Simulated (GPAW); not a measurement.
## SbBr3 monolayer: dipole along the normal against field, fitted and tested on a withheld row

System: SbBr3 monolayer, 6 Br and 2 Sb in the cell. Cell as run: a = 7.205, b = 7.205, c = 19.307 Å, angles 90.0, 90.0, 120.0°, 8 atoms. From the study “SbBr3 monolayer in an electric field”.

Method: GPAW, PAW setups; layer in a repeated cell with vacuum, relaxation of atoms and in-plane cell; induced dipole against applied field (GPAW 26.7.0). Settings shared by all rows: cutoff 400 eV. The levels nearest the Fermi level on the mesh lie 2.50 eV apart, so the slab is gapped there: the smearing puts the Fermi level inside the gap, and from either face the ionisation energy is the work function plus 1.4 eV. Both are Kohn-Sham levels on the mesh, and semilocal gaps are too small, so the affinity tends to come out too large and the ionisation energy too small. The layer's cell and atoms come from the relaxation; spin-orbit coupling and temperature are left out.

The table, with one value held back:

| field (V/Å) | dipole along the normal (e·Å) |
| --- | --- |
| -0.2 | -0.2416 |
| -0.1 | -0.1208 |
| -0.05 | -0.0604 |
| 0 | -0.0010 |
| 0.05 | ? |
| 0.1 | 0.1208 |
| 0.2 | 0.2416 |
| 0.3 | 0.3625 |

**Question.** What dipole along the normal should the row at field = 0.05 V/Å hold? Fit a suitable law to the other rows.

**Law.** In a weak field the induced dipole is proportional to the field, so the points should lie on a straight line whose intercept is the permanent dipole. In symbols, p = c0 + c1 F, with dipole along the normal in e·Å.

**Fit.** Least squares on 7 rows: the means are 0.0357143 for F and 0.0430143 for the value; the sums about the means are Sxx = 0.183571 and Sxy = 0.221816. So c1 = Sxy/Sxx = 1.20834 and c0 = 0.0430143 − c1 × 0.0357143 = -1.4066e-4.

| field (V/Å) | computed | fit | computed − fit |
| --- | --- | --- | --- |
| -0.2 | -0.2416 | -0.24181 | 0.00021 |
| -0.1 | -0.1208 | -0.12097 | 0.00017 |
| -0.05 | -0.0604 | -0.06056 | 0.00016 |
| 0 | -0.0010 | -0.00014 | -0.00086 |
| 0.1 | 0.1208 | 0.12069 | 0.00011 |
| 0.2 | 0.2416 | 0.24153 | 0.00007 |
| 0.3 | 0.3625 | 0.36236 | 0.00014 |

The slope, 1.21 e Å²/V, is the response of the cell; times 14.40 eV Å it is a polarisability volume α of 17.4 Å³. Over the cell's area of 44.95 Å², 4πα/A = 4.86 Å, which in a slab model is d (1 − 1/ε).

**Prediction.** At field = 0.05 V/Å the law predicts 0.06028 e·Å. The computed value is 0.0604 e·Å, 0.00012 above the prediction. The row lies between fitted rows, so this is an interpolation. The miss is smaller than the rms residual of the fit, 0.00035.

Measured cost of this study's runs, whether or not they are used above (GPAW, whole script, PBE, SbBr3, 8 atoms, k-mesh 6×6, cutoff 400 eV): 8 runs, 56 s to 2.5 min each, on 1 thread of AMD EPYC 9B45 (Zen 5), shared host.

[Hosts, paths, dates, database ids (printed as entryN), source tags and the programs' standing remarks are cut or masked in the printed files.]
